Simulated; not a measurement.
**Gaps and forces of random alloy of the polar orthorhombic (Pca2_1) HfO2 with Si on Hf sites line, x = 0.1562 (96 atoms) up the ladder of functionals**

What does exact exchange change in random alloy of the polar orthorhombic (Pca2_1) HfO2 with Si on Hf sites line, x = 0.1562 (96 atoms)?

Calculated with an electronic-structure code; Kohn-Sham DFT, PBE, PAW (set soft_2), plane waves.

This is a report of a sequence of runs, with most program output left out.

**1. The structure**

The cell holds 96 atoms: 27 Hf, 5 Si and 64 O. Cell: a = 10.425 Å, b = 9.990 Å, c = 10.049 Å, α = 90.0°, β = 90.0°, γ = 90.0°. It derives from HfO2 (polar orthorhombic (Pca2_1) HfO2 with Si on Hf sites) and SiO2, repeated 2×2×2. Polar orthorhombic (Pca2_1) HfO2 with Si on Hf sites: 96 atoms, 5 of 32 Hf sites given to Si at random, cell and internal coordinates interpolated linearly between the end members (Vegard's rule); not relaxed, displaced by a Gaussian of 0.02 Å. Lattice constants are starting values near those of PBE.

Limits known from the start: The host structure and its lattice constant were typed by rule, without a check against the phase diagram. The Brillouin zone is sampled at Γ only, in a cell whose shortest periodic width is 10 Å. No spin–orbit coupling is included, so levels derived from the heavy atoms are approximate.

**2. Plane-wave single point**

The first run fixes the reference, at a cutoff of 420 eV.

input.yaml reads:

```yaml
crystal:
  lattice:
    - [10.4249, 0.0, 0.0]
    - [0.0, 9.98971, 0.0]
    - [0.0, 0.0, 10.04905]
  atoms:
    - { symbol: Hf, position: [0.01862, 0.13128, 0.12895] }
    - { symbol: Si, position: [0.48244, 0.36923, 0.37542] }
    - { symbol: Hf, position: [0.26885, 0.36598, 0.13063] }
    - { symbol: Hf, position: [0.23402, 0.13543, 0.3759] }
    - { symbol: O, position: [0.17938, 0.03023, 0.05526] }
    - { symbol: O, position: [0.31789, 0.46865, 0.30125] }
    - { symbol: O, position: [0.43008, 0.47017, 0.05081] }
    - { symbol: O, position: [0.0722, 0.03281, 0.304] }
    - { symbol: O, position: [0.36523, 0.23063, 0.00426] }
    - { symbol: O, position: [0.1347, 0.26746, 0.25556] }
    - { symbol: O, position: [0.11217, 0.26721, 0.00313] }
    - { symbol: O, position: [0.38488, 0.23066, 0.25447] }
    - { symbol: Si, position: [0.01336, 0.13297, 0.6333] }
    - { symbol: Hf, position: [0.48592, 0.36712, 0.87823] }
    - { symbol: Hf, position: [0.26407, 0.37089, 0.6301] }
    - { symbol: Hf, position: [0.23328, 0.13288, 0.88418] }
    - { symbol: O, position: [0.18023, 0.03224, 0.5536] }
    - { symbol: O, position: [0.31932, 0.46671, 0.8023] }
    - { symbol: O, position: [0.4296, 0.47017, 0.55467] }
    - { symbol: O, position: [0.07179, 0.03157, 0.80476] }
    - { symbol: O, position: [0.36205, 0.23451, 0.50552] }
    - { symbol: O, position: [0.13593, 0.26898, 0.75435] }
    - { symbol: O, position: [0.11567, 0.27104, 0.50885] }
    - { symbol: O, position: [0.38382, 0.22911, 0.7535] }
    - { symbol: Hf, position: [0.01581, 0.63425, 0.13063] }
    - { symbol: Hf, position: [0.48062, 0.86689, 0.38165] }
    - { symbol: Hf, position: [0.26594, 0.86903, 0.12956] }
    - { symbol: Hf, position: [0.23411, 0.63287, 0.38082] }
    - { symbol: O, position: [0.18038, 0.53124, 0.05167] }
    - { symbol: O, position: [0.32072, 0.96924, 0.30525] }
    - { symbol: O, position: [0.4323, 0.96937, 0.05225] }
    - { symbol: O, position: [0.06877, 0.53185, 0.30315] }
    - { symbol: O, position: [0.36284, 0.73209, 0.00327] }
    - { symbol: O, position: [0.13784, 0.7671, 0.25694] }
    - { symbol: O, position: [0.11427, 0.76919, 0.00232] }
    - { symbol: O, position: [0.38682, 0.73348, 0.2526] }
    - { symbol: Hf, position: [0.01499, 0.63257, 0.62727] }
    - { symbol: Hf, position: [0.4851, 0.86919, 0.87829] }
    - { symbol: Hf, position: [0.26617, 0.86487, 0.62992] }
    - { symbol: Si, position: [0.2314, 0.63475, 0.88081] }
    - { symbol: O, position: [0.17995, 0.52945, 0.55554] }
    - { symbol: O, position: [0.32377, 0.96528, 0.80546] }
    - { symbol: O, position: [0.43312, 0.96968, 0.55061] }
    - { symbol: O, position: [0.07166, 0.53064, 0.8018] }
    - { symbol: O, position: [0.36114, 0.7331, 0.50608] }
    - { symbol: O, position: [0.1353, 0.76904, 0.75222] }
    - { symbol: O, position: [0.11504, 0.76809, 0.50413] }
    - { symbol: O, position: [0.3863, 0.73374, 0.75599] }
    - { symbol: Hf, position: [0.51652, 0.13278, 0.13015] }
    - { symbol: Hf, position: [0.98569, 0.36797, 0.38136] }
    - { symbol: Hf, position: [0.76491, 0.36263, 0.13207] }
    - { symbol: Hf, position: [0.7387, 0.13338, 0.3798] }
    - { symbol: O, position: [0.67974, 0.03076, 0.05303] }
    - { symbol: O, position: [0.81785, 0.46796, 0.30102] }
    - { symbol: O, position: [0.93048, 0.46841, 0.05399] }
    - { symbol: O, position: [0.56966, 0.03297, 0.30342] }
    - { symbol: O, position: [0.8677, 0.2282, 0.00321] }
    - { symbol: O, position: [0.63823, 0.27306, 0.25401] }
    - { symbol: O, position: [0.61358, 0.26755, 0.00715] }
    - { symbol: O, position: [0.88595, 0.23336, 0.25386] }
    - { symbol: Hf, position: [0.51306, 0.13313, 0.631] }
    - { symbol: Hf, position: [0.98698, 0.36728, 0.87877] }
    - { symbol: Hf, position: [0.76658, 0.36798, 0.63056] }
    - { symbol: Hf, position: [0.73436, 0.13482, 0.88074] }
    - { symbol: O, position: [0.68365, 0.03322, 0.55431] }
    - { symbol: O, position: [0.81688, 0.47021, 0.80384] }
    - { symbol: O, position: [0.93156, 0.47109, 0.5522] }
    - { symbol: O, position: [0.57158, 0.02987, 0.80689] }
    - { symbol: O, position: [0.86094, 0.22847, 0.50121] }
    - { symbol: O, position: [0.63479, 0.26576, 0.75839] }
    - { symbol: O, position: [0.61287, 0.26531, 0.50672] }
    - { symbol: O, position: [0.88537, 0.22952, 0.75624] }
    - { symbol: Hf, position: [0.5167, 0.63163, 0.1328] }
    - { symbol: Hf, position: [0.98475, 0.87074, 0.381] }
    - { symbol: Hf, position: [0.76849, 0.86772, 0.12757] }
    - { symbol: Hf, position: [0.7392, 0.63141, 0.3796] }
    - { symbol: O, position: [0.67866, 0.53059, 0.05348] }
    - { symbol: O, position: [0.82039, 0.97032, 0.30657] }
    [... 12 atom lines left out ...]
    - { symbol: O, position: [0.9316, 0.97209, 0.55451] }
    - { symbol: O, position: [0.5717, 0.52924, 0.80127] }
    - { symbol: O, position: [0.86074, 0.73447, 0.50399] }
    - { symbol: O, position: [0.63919, 0.76643, 0.75363] }
    - { symbol: O, position: [0.61368, 0.76984, 0.50462] }
    - { symbol: O, position: [0.88691, 0.73203, 0.75485] }
kpoints:
  mp_grid: { grid: [1, 1, 1] }
hamiltonian:
  xc: pbe
scf:
  occupations: { method: gaussian, width: 0.05 }
output:
  forces: true
  stress: true
  populations: true
  dos:
    method: { smearing: { sigma: 0.08 } }
    de: 0.1
    projected: { site_lists: { Hf: [Hf], O: [O], Si: [Si] } }
  eigenvalues: true
  write_density: true
  write_potential: true
  volumetric_format: npy
```

The run is started by

```bash
$ dft run input.yaml --threads 4 --pin off --max-ram 8192MiB --backend cpu --events-out ev --progress --plain --runs-dir out
```

Elapsed: 17 s, on 4 threads of INTEL XEON PLATINUM 8581C at 2.30GHz (Emerald Rapids), shared host; peak memory 2 GiB; 63 s of CPU time.

Read from the output:

| Property | Result |
| --- | --- |
| free energy | -464108.5826 eV |
| free energy per atom | -4834.4644 eV/atom |
| SCF cycles | 10 |
| pressure | 3.846 GPa |
| r.m.s. force component | 0.8869 eV/Å |
| longest force | 3.31 eV/Å |
| Fermi energy | 15.12 eV |
| gap (highest filled to lowest empty level) | 2.234 eV |
| spilling of the projection | 0.002951 |

The r.m.s. force component of 0.89 eV/Å and the pressure of 3.8 GPa set the scale for the differences below.

**3. Functional HSE06**

HSE06 mixes in a quarter of exact exchange at short range, which counters self-interaction, at a higher cost.

This step: Kohn-Sham DFT, HSE06, PAW (set soft_2), plane waves.

input.yaml: that of step 2 with these lines changed.

```diff
@@ -10,3 +10,3 @@
 hamiltonian:
-  xc: pbe
+  xc: hse06
 scf:
@@ -22,4 +22 @@
   eigenvalues: true
-  write_density: true
-  write_potential: true
-  volumetric_format: npy
```

Wall time 5.7 min (4 threads); peak memory 5.1 GiB.

The program notes that the exchange threshold is loose for the stress and the SCF threshold is loose for the stress.

Forces differ from the reference by 102 meV/Å r.m.s., 12 % of their size; the pressure by -6.7 GPa and the gap by +1.5 eV. It took 5.7 min and 25 cycles; the reference's time can't be set against it, since the two runs asked for unlike analyses.

The run gave:

| Item | Value |
| --- | --- |
| free energy | -464112.1045 eV |
| free energy per atom | -4834.5011 eV/atom |
| SCF cycles | 25 |
| pressure | -2.806 GPa |
| r.m.s. force component | 0.9691 eV/Å |
| longest force | 3.706 eV/Å |
| Fermi energy | 14.74 eV |
| gap (highest filled to lowest empty level) | 3.712 eV |
| spilling of the projection | 0.003288 |

Length of the force by element:

| element | coordination | atoms | mean length of the force (eV/Å) | spread | least | most |
| --- | --- | --- | --- | --- | --- | --- |
| Hf | all | 27 | 1.09 | 0.496 | 0.129 | 1.92 |
| O | all | 64 | 1.51 | 1.05 | 0.138 | 3.71 |
| Si | all | 5 | 1.76 | 0.151 | 1.54 | 1.91 |

Löwdin charges by element (they lack the spilled electrons, 0.038 e an atom on average):

| element | coordination | atoms | mean charge (e) | spread | least | most |
| --- | --- | --- | --- | --- | --- | --- |
| Hf | all | 27 | 1.57 | 0.0083 | 1.55 | 1.58 |
| O | all | 64 | -0.720 | 0.0094 | -0.739 | -0.695 |
| Si | all | 5 | 1.49 | 0.0037 | 1.49 | 1.50 |

States in the cell by windows of 1 eV, zero at the Fermi level; the larger projections on atomic orbitals stand beside the total:

| from (eV) | to (eV) | total | O p | Hf d | Hf f |
| --- | --- | --- | --- | --- | --- |
| -18 | -16 | 0.0 | 0.0 | 0.0 | 0.0 |
| -16 | -15 | 11.7 | 0.0 | 0.0 | 11.6 |
| -15 | -14 | 366.3 | 1.0 | 0.2 | 364.3 |
| -14 | -10 | 0.0 | 0.0 | 0.0 | 0.0 |
| -10 | -9 | 7.8 | 4.2 | 0.6 | 0.0 |
| -9 | -8 | 2.2 | 1.2 | 0.1 | 0.0 |
| -8 | -7 | 34.4 | 24.2 | 6.3 | 0.1 |
| -7 | -6 | 63.9 | 46.6 | 12.6 | 0.1 |
| -6 | -5 | 64.2 | 50.6 | 8.5 | 0.2 |
| -5 | -4 | 66.0 | 56.0 | 6.2 | 0.2 |
| -4 | -3 | 71.4 | 63.3 | 5.2 | 0.2 |
| -3 | -2 | 68.8 | 64.4 | 2.5 | 0.2 |
| -2 | -1 | 5.4 | 5.2 | 0.1 | 0.0 |
| -1 | 1 | 0.0 | 0.0 | 0.0 | 0.0 |
| 1 | 2 | 2.0 | 0.6 | 0.2 | 0.0 |
| 2 | 3 | 8.0 | 2.6 | 1.3 | 0.0 |
| 3 | 4 | 0.0 | 0.0 | 0.0 | 0.0 |
| 4 | 5 | 31.1 | 2.7 | 26.0 | 0.0 |

The curve was stored every 0.100 eV, coarse against its broadening of 0.08 eV, so these counts are rough.

Between -26 and -18 eV lie 128 more states.

The stored curve holds about 890 of the 1106 electrons; the rest, give or take the few that broadening carries across the Fermi level, lie in deeper levels below its range.

The levels nearest the highest filled one (over half full), pooled over k-points and spins:

| level less the highest filled one (eV) | occupation |
| --- | --- |
| -0.261 | 2 |
| -0.221 | 2 |
| -0.213 | 2 |
| -0.129 | 2 |
| -0.125 | 2 |
| 0 | 2 |
| 3.71 | 0 |
| 4.01 | 0 |
| 4.24 | 0 |
| 4.48 | 0 |
| 4.56 | 0 |
| 6.09 | 0 |

**4. Functional r2SCAN (500 eV)**

The meta-GGA r2SCAN uses the kinetic energy density as well as the density and its gradient. Besides, the cutoff goes from 420 to 500 eV.

This step: Kohn-Sham DFT, r2SCAN, PAW (set soft_2), plane waves.

input.yaml: that of step 3 with these lines changed.

```diff
@@ -10,3 +10,3 @@
 hamiltonian:
-  xc: hse06
+  xc: r2scan
 scf:
```

Run time: 30 s. Hardware: 4 threads; peak memory 3.6 GiB.

Forces differ from the reference by 53 meV/Å r.m.s., 6.0 % of their size; the pressure by -6.1 GPa and the gap by +0.54 eV. It took 30 s and 10 cycles; the reference's time can't be set against it, since the two runs asked for unlike analyses.

**5. Functional LDA**

LDA has no gradient correction and tends to overbind.

This step: Kohn-Sham DFT, LDA, PAW (set soft_2), plane waves.

input.yaml: that of step 4 with these lines changed.

```diff
@@ -10,3 +10,3 @@
 hamiltonian:
-  xc: r2scan
+  xc: lda
 scf:
```

Wall time 15 s (4 threads); peak memory 1.9 GiB.

Forces differ from the reference by 94 meV/Å r.m.s., 11 % of their size; the pressure by -14 GPa and the gap by -0.076 eV.

**6. Functional PBEsol**

PBEsol restores the gradient expansion of exchange for slowly varying densities and usually gives shorter bonds in solids than PBE.

This step: Kohn-Sham DFT, PBEsol, PAW (set soft_2), plane waves.

input.yaml: that of step 5 with these lines changed.

```diff
@@ -10,3 +10,3 @@
 hamiltonian:
-  xc: lda
+  xc: pbesol
 scf:
```

Elapsed: 16 s, on 4 threads; peak memory 2 GiB.

Forces differ from the reference by 50 meV/Å r.m.s., 5.7 % of their size; the pressure by -7.6 GPa and the gap by -0.022 eV.

**7. What each setting buys**

Each row is set against the plane-wave reference (Kohn-Sham DFT, PBE, PAW (set soft_2), plane waves; r.m.s. force component 0.887 eV/Å). Times are for 4 threads of INTEL XEON PLATINUM 8581C at 2.30GHz (Emerald Rapids), shared host. The reference's time includes grids, which some other runs skip.

| run | Δ force, r.m.s. (meV/Å) | share of r.m.s. force (%) | Δ pressure (GPa) | Δ gap (eV) | cycles | time | host memory (GiB) |
| --- | --- | --- | --- | --- | --- | --- | --- |
| reference | - | - | - | - | 10 | 17 s | 2.0 |
| functional HSE06 | 102 | 11.6 | -6.65 | 1.48 | 25 | 5.7 min | 5.1 |
| functional r2SCAN (500 eV) | 53.4 | 6.02 | -6.09 | 0.541 | 10 | 30 s | 3.6 |
| functional LDA | 94.2 | 10.6 | -13.8 | -0.0756 | 10 | 15 s | 1.9 |
| functional PBEsol | 50.3 | 5.67 | -7.58 | -0.0223 | 10 | 16 s | 2.0 |

(Part 1 of 2 ends here.)

[Logs are printed without paths, hosts, clocks, repeated set-up lines and the standing remarks that a program may print on its own settings, such as how far it seeks lower states.]

[Hosts, paths, dates, database ids (printed as entryN), source tags and the programs' standing remarks are cut or masked in the printed files.]
